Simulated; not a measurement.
# λ, α²F and ρ(T) of BaBAu in the AlB2 type, part 2 of 4

How good a conductor is BaBAu in the AlB2 type when only phonons scatter, and how much computing does the answer need?

DFT PBE, scalar-relativistic, plane waves, PAW; PAW set soft_1.

So far. Step 2 (Rough relaxation): The largest force is now zero by symmetry and the largest stress component 0.093 GPa. Step 3 (Relaxing cell and atoms): The largest force is now zero by symmetry and the largest stress component 0.034 GPa. The relaxed cell has a = 3.933, c = 5.031 Å (conventional setting).

The structure was built from a prototype and need not be the compound's stable phase.

### 4. Tight relaxation

No force is left; the cell is relaxed once more with another smearing and tight thresholds.

input.yaml

```yaml
crystal:
  lattice:
    - [3.9326577356, 2.48e-06, 0.0]
    - [-1.9663310156, 3.4057802635, 0.0]
    - [0.0, 0.0, 5.0311212955]
  atoms:
    - { symbol: Ba, position: [0.0, 0.0, 0.0] }
    - { symbol: B, position: [0.3333333333, 0.6666666667, 0.5] }
    - { symbol: Au, position: [0.6666666667, 0.3333333333, 0.5] }
kpoints:
  mp_grid: { grid: [9, 9, 6] }
hamiltonian:
  xc: pbe
  pseudopotentials: { kind: paw, paw: { folder: soft_1 } }
scf:
  occupations: { method: methfessel_paxton, width: 0.2 }
output:
  forces: true
  stress: true
  eigenvalues: true
relax:
  adjacent_minimum: "off"
  f_tol: 0.001
  max_steps: 60
  cell: { stress_tol: 0.01 }
```

Command:

```
dft run input.yaml --threads 4 --pin off --max-ram 12288MiB --backend cpu --events-out ev --progress --plain --runs-dir out
```

Numbers of over 12 decimals in the logs are rounded to 6 here.

What it wrote:

```text
[the first part of the log is left out]
  E_vxc        = -426.666756  (∫ρ·V_xc dr)
  E_paw        = -15002.982474  (= ΣΔE_a)
  E_vpaw       = -437.898204  (= ΣTr[D̂ρ^β])
  E_aug_tail   = 0.001601  (compensation charges beyond the density's cutoff)
  E_ewald      = -2961.001410
  E_smearing   = -0.002926  (= −TS)
  E_closure    = -0.000000  (closes the sum)
  Σ components = -19256.602250   (vs F -19256.602250, Δ=0.00e0)
[...]
--- Stress (GPa, compression-positive) ---
       -0.000081       0.000000      -0.000000
        0.000000      -0.000081       0.000000
       -0.000000       0.000000       0.004732
  P = ⅓ Tr σ = 0.0015 GPa (0.015 kbar)
--- Band table (eV; the first three rows and the last of 48) ---
[...]
--- Relaxed structure (3 steps of the walk, 3 accepted, 1 SCFs on fresh bases) ---
[...]
cell:  # Å, volume = 67.3587 Å³
    - [3.931509, 2.479308691193379e-6, 0]
    - [-1.965757, 3.404786, 0]
    - [0, 0, 5.032045]
  atoms:
    - { symbol: Ba, position: [0, 0, 0] }
    - { symbol: B, position: [0.333333, 0.666667, 0.5] }
    - { symbol: Au, position: [0.666667, 0.333333, 0.5] }
```

It took 6.8 s on 4 threads of Arm Neoverse V2, shared host; peak memory 0.44 GiB.

Little changed from the start: no atom moved by 0.005 Å and no cell edge by 0.1 %.

Numbers from this step:

```
pressure        : 0.001524 GPa
volume per atom : 22.45 Å³/atom
```

The largest force is now zero by symmetry and the largest stress component 0.0047 GPa, small enough for phonons.

### 5. Phonons by linear response: q 2×2×2, k 4×4×4

Before any scattering is computed, the phonons show whether the structure is a minimum.

input.yaml

```yaml
crystal:
  lattice:
    - [3.9315093243, 2.4793e-06, 0.0]
    - [-1.9657568093, 3.4047857104, 0.0]
    - [0.0, 0.0, 5.0320448824]
  atoms:
    - { symbol: Ba, position: [0.0, 0.0, 0.0] }
    - { symbol: B, position: [0.3333333333, 0.6666666667, 0.5] }
    - { symbol: Au, position: [0.6666666667, 0.3333333333, 0.5] }
kpoints:
  mp_grid: { grid: [4, 4, 4] }
hamiltonian:
  xc: pbe
  pseudopotentials: { kind: paw, paw: { folder: soft_1 } }
scf:
  occupations: { method: methfessel_paxton, width: 0.2 }
output:
  eigenvalues: true
phonons:
  method: dfpt
  qmesh: [2, 2, 2]
  temperatures: { t_max: 1000, t_step: 50 }
  qpath:
    path:
      - [[0.0, 0.0, 0.0], [0.5, 0.0, 0.0], [0.33333333, 0.33333333, 0.0], [0.0, 0.0, 0.0], [0.0, 0.0, 0.5], [0.5, 0.0, 0.5], [0.33333333, 0.33333333, 0.5], [0.0, 0.0, 0.5]]
      - [[0.5, 0.0, 0.5], [0.5, 0.0, 0.0]]
      - [[0.33333333, 0.33333333, 0.5], [0.33333333, 0.33333333, 0.0]]
    npoints: 10
```

What it wrote:

```text
Warning: phonons: the dynamical matrix that this run interpolates holds no multipole term above the dipole-dipole one, and a site of this crystal is no centre of inversion, so its interpolated transverse optical and acoustic branches and sound speeds can stay off near Gamma, and the density of states and the thermodynamics with them. What a run solves at a wave vector of phonons.qpoints, Gamma apart, where the deck admits one, is free of this, and under fd what a larger phonons.supercell samples
[...]
Crystal: 3 atoms, lattice volume = 67.359 Å³
Basis set: ecut = 420 eV, 1337 PW (Γ), exchange–correlation on 54×54×72 points (8 copies of the dense FFT grid, shifted against one another)
Bands: 20, of which v1, the nominal top of the filled ones, is band 16 counted from 1 (15 counted from 0)
Symmetry: 12 space group operations
k-points: 12 of 64 (time reversal used)
[...]
SCF iter   1: F=—  HF=-19271.742576 eV  |F-HF|=—  |Δ(HF+E_count)|=         —  Δρ=2.96e-1  dr2=1.32e2  ethr=3.10e-3  ⟨swp⟩=8.6  Hψ=1488  notcnv=0
[...]
SCF iter  13: F=-19256.608694 eV  HF=-19256.608694 eV  |F-HF|=0.00e0  |Δ(HF+E_count)|=  3.64e-12  S|Δr|=    0.00e0  Δρ=4.61e-8  dr2=1.74e-12  ethr=1.00e-12  ⟨swp⟩=7.6  Hψ=1270  notcnv=0
SCF 1 converged in 13 iterations: F = -19256.608694 eV  dr2 = 1.74e-12
[...]
SCF iter   1: F=—  HF=-19256.608678 eV  |F-HF|=—  |Δ(HF+E_count)|=         —  Δρ=1.25e-6  dr2=1.49e-9  ethr=7.86e-7  ⟨swp⟩=3.1  Hψ=1814  notcnv=0
eigensolver tolerance schedule: the retry pair's looser diagonalisation over-reported the residual by 168520.91 of it (diagonalisation noise at an unbounded share of the residual, at the tolerance the schedule requests for it); recorded, not acted on — ethr = c·dr2/N_el stays at c = 1.0e-1
[...]
SCF iter   2: F=—  HF=-19256.608694 eV  |F-HF|=—  |Δ(HF+E_count)|=   1.63e-5  S|Δr|=    0.00e0  Δρ=7.80e-7  dr2=6.98e-10  ethr=4.67e-12  ⟨swp⟩=3.8  Hψ=671  notcnv=0
[...]
SCF iter   6: F=-19256.608694 eV  HF=-19256.608694 eV  |F-HF|=0.00e0  |Δ(HF+E_count)|=  3.64e-12  S|Δr|=    0.00e0  Δρ=1.00e-7  dr2=9.48e-12  ethr=1.00e-12  ⟨swp⟩=2.5  Hψ=468  notcnv=0
SCF 2 converged in 6 iterations: F = -19256.608694 eV  dr2 = 9.48e-12
phonons: the bands overlap, so this run is a metal and interpolates without the dipole-dipole term. If the crystal is really an insulator or semiconductor, its LO-TO splitting is missing
NSCF: frozen V_eff on 12 k-points
WARN: eigensolver did not converge (k=7): 1 band(s) unlocked after 20 sweeps at ethr=1.34e-12 eV (storage-precision floor; scheduled 1.00e-12 eV) (lowest unlocked band 19, counted from 0; max residual 2.73e-5 eV among the unlocked bands, 2.73e-5 eV over every band; other slots of this pass that fall short are told together in one closing line; warning suppressed until the next SCF loop or pass starts)
[...]
DFPT response loops at q = (0, 0, 0) (fractional): preconditioner auto → Kerker (q_TF=auto, 2.410 Å⁻¹) (partly filled bands, converged f_vac=0.000); β = 1.00, the filter's whole step (`scf.mixing.beta` (0.50) is not read by the response loops under this deck's `scf.mixing.preconditioner`; to damp them name `kerker` or `kerker_dos`, under which they read `scf.mixing.beta`, and type it under 1.00, their step now; both keys bind the ground state too); Broyden in place of MSR1
[...]
SCF converged after 13 iterations
Stability not checked: this state was not tested for a lower state beside it, because cold or Methfessel-Paxton smearing, or corrected tetrahedra, fill the levels in a way that the test cannot read (fill_not_monotonic; see scf.lower_state_search)
Free energy (F): -19256.608694 eV
[...]
Internal energy: -19256.620701 eV  (E = F + TS)
E sigma→0 (E₀):  -19256.611696 eV
Entropy (-TS):   0.012007 eV (4.002 meV/atom)
Fermi energy:    11.923746 eV
[...]
--- Band table (eV; the first three rows and the last of 12) ---
  k-point 0: bands = [... 12 lower, 7.4414, 7.4414, 11.5528, 12.4915, 13.7744, 13.7744, 15.4468, 16.7386]
  k-point 1: bands = [... 12 lower, 7.4487, 7.4487, 10.2602, 13.2021, 14.1040, 14.1040, 15.6415, 16.1520]
  k-point 2: bands = [... 12 lower, 7.4512, 7.7459, 9.0971, 13.5748, 14.9134, 14.9134, 15.2017, 15.2017]
  k-point 11: bands = [... 12 lower, 7.3519, 7.6255, 9.3799, 11.3619, 12.1556, 12.7197, 15.9547, 16.6825]
--- Phonons (Γ-DFPT): 6 representative perturbations + reference (Σ response iterations 18) ---
  ASR residual: 2.939e-5 → 0.000e0 eV/Å²; symmetrization residual: 2.454e-6 eV/Å²
  ASR residual per site (eV/Å²): 1.11e-5 1.15e-5 2.94e-5
  Γ frequencies (cm⁻¹): 0.00 0.00 0.00 61.47 61.47 97.15 211.12 258.09 258.09
--- Phonons (arbitrary-q DFPT): 4 irreducible q on the 2×2×2 mesh ---
  q = [0.0000, 0.0000, 0.0000] (star 1, of the zone-centre solve; hermiticity 1.13e-6, symmetrization 7.38e-8): -0.00 0.00 0.00 61.47 61.47 97.15 211.12 258.09 258.09
  q = [0.0000, 0.0000, -0.5000] (star 1, 6 solved perturbations in 126 linear systems a pass and spin channel, the states on 30 of 64 k-point pairs; hermiticity 2.42e-7, symmetrization 2.98e-7): 42.16 42.16 48.87 48.87 72.58 79.86 209.63 209.63 299.34
[...]
sum rule: each row above includes the acoustic sum rule's correction from the zone centre's row sums; it moved no ω² by more than (0.54 cm⁻¹)²
  mesh force constants: q→R imaginary residual 2.54e-17; ASR residual 2.939e-5 → 0.000e0 eV/Å²; symmetrization residual 3.553e-15 eV/Å²
  interpolated dispersion: 93 rows × 9 modes
  density of states and harmonic sums: on the 18×18×12 q-mesh, interpolated from the force constants of a 2×2×2 supercell (no non-analytic term)
  largest difference from the sums on the solved wave vectors: F 8.32e-2 eV, S 1.15e-4 and C_V 3.22e-5 eV/K
  zero-point energy: 0.078498 eV/cell   skipped modes (ω ≤ 0): 3   left out of the sums: 8.57e-5 of the cell's modes: C_V's classical limit lies that fraction below 3 k_B per atom; for a crystal, a wire or a layer, F and S can be off by more, and a phonons.interpolated_qmesh denser along its periods is the remedy for the sampling
```

The job ended after 31 s (4 threads; peak memory 0.52 GiB).

The column dr2 measures how far the density is from self-consistency, as an energy; F and HF (Harris–Foulkes) agree once it is small.

This step gave:

```
zero point energy                                                              : 0.07850 eV/cell
share of imaginary modes in the plain interpolation between solved wavevectors : 0
highest frequency, solved or plainly interpolated                              : 369.8 cm⁻¹
Debye temperature (second moment)                                              : 331 K
```

Solved on the 2×2×2 mesh alone; all other wavevectors are interpolated. The phonon branches at the labelled points (cm⁻¹):

```csv
point,branch 1,branch 2,branch 3,branch 4,branch 5,branch 6,branch 7,branch 8,branch 9
Γ,0,0,0,62,62,97,211,258,258
halfway,36,48,65,71,87,88,187,300,318
M,41,57,69,74,84,115,166,337,370
halfway,52,62,70,71,89,113,161,347,370
K,64,64,65,71,95,110,155,364,365
halfway,45,52,61,80,85,93,181,312,329
Γ,0,0,0,62,62,97,211,258,258
halfway,25,25,46,58,58,93,235,235,258
A,42,42,49,49,73,80,210,210,299
halfway,31,52,62,63,86,97,260,282,286
L,28,61,65,74,90,117,212,340,346
halfway,18,61,68,86,89,115,206,346,352
H,7,59,74,86,96,111,198,354,359
halfway,27,56,59,72,87,101,248,298,302
A,42,42,49,49,73,80,210,210,299
jump to L,28,61,65,74,90,117,212,340,346
halfway,43,50,69,80,85,116,189,338,358
M,41,57,69,74,84,115,166,337,370
jump to H,7,59,74,86,96,111,198,354,359
halfway,36,64,68,82,104,104,178,359,362
K,64,64,65,71,95,110,155,364,365
```

The phonon branches as a text plot (rows in cm⁻¹):

```
    362 |      *********                     ***         ********
    347 |     *   *   ***                ********      **   *
    331 |    * ***      **              **      *        ***
    316 |   ***          *             *         *
    300 |   *                     **              *   *
    285 |  *              *      *  * *            ***
    270 | **               **   *    *             *
    254 |*                  ***       *           * *
    239 |                      *    *  *         *
    223 |                     * *       *       *    *
    208 |***               ***   ***     ****         ***
    193 |   *             *                  ***         *  **
    177 |    **         **                                *   *
    162 |      *********                                   *   **
    146 |
    131 |
    116 |      ********                **********      *******  *
    100 |*** **    *** *** *****      *      *** ***        *****
     85 |   *******   *****     *******************************
     69 |**************** ***    ***  *********** **  ***********
     54 |  ********* ******  ********************************* **
     39 | ********       ***   * ******             *** ****  *
     23 |***               ** ***      *****    ****   *     *
      8 |*                  ***             ****            *
         Γ      M   K        Γ    A      L    H      A|L  M|H   K
```

Lowest modes at the softest wavevector of the mesh. Modes at q = (0.500, 0.500, 0.500), with each element's share of the kinetic energy:

```csv
mode,frequency (cm⁻¹),Ba %,B %,Au %
1,28.4,47,0,53
2,60.7,0,1,99
3,65.1,23,0,76
4,74.3,100,0,0
5,90.5,53,2,45
6,117.0,77,0,23
```

Displacements in mode 1 (28.4 cm⁻¹), the largest set to 1, in the home cell:
```
Ba1  0.00  0.00  1.00
B2   0.15 -0.09  0.00
Au3  0.77 -0.45  0.00
```

Displacements in mode 6 (117.0 cm⁻¹), the largest set to 1, in the home cell:
```
Ba1  1.00 -0.58  0.00
B2   0.00  0.00  0.08
Au3  0.00  0.00 -0.53
```

Among the solved wavevectors the lowest mode, translations apart, is 28.4 cm⁻¹, so these are real on this k mesh.

(Part 2 of 4 ends here.)

[Logs are printed without paths, hosts, clocks, repeated set-up lines and the standing remarks that a program may print on its own settings, such as how far it seeks lower states.]

[Hosts, paths, dates, database ids (printed as entryN), source tags and the programs' standing remarks are cut or masked in the printed files.]
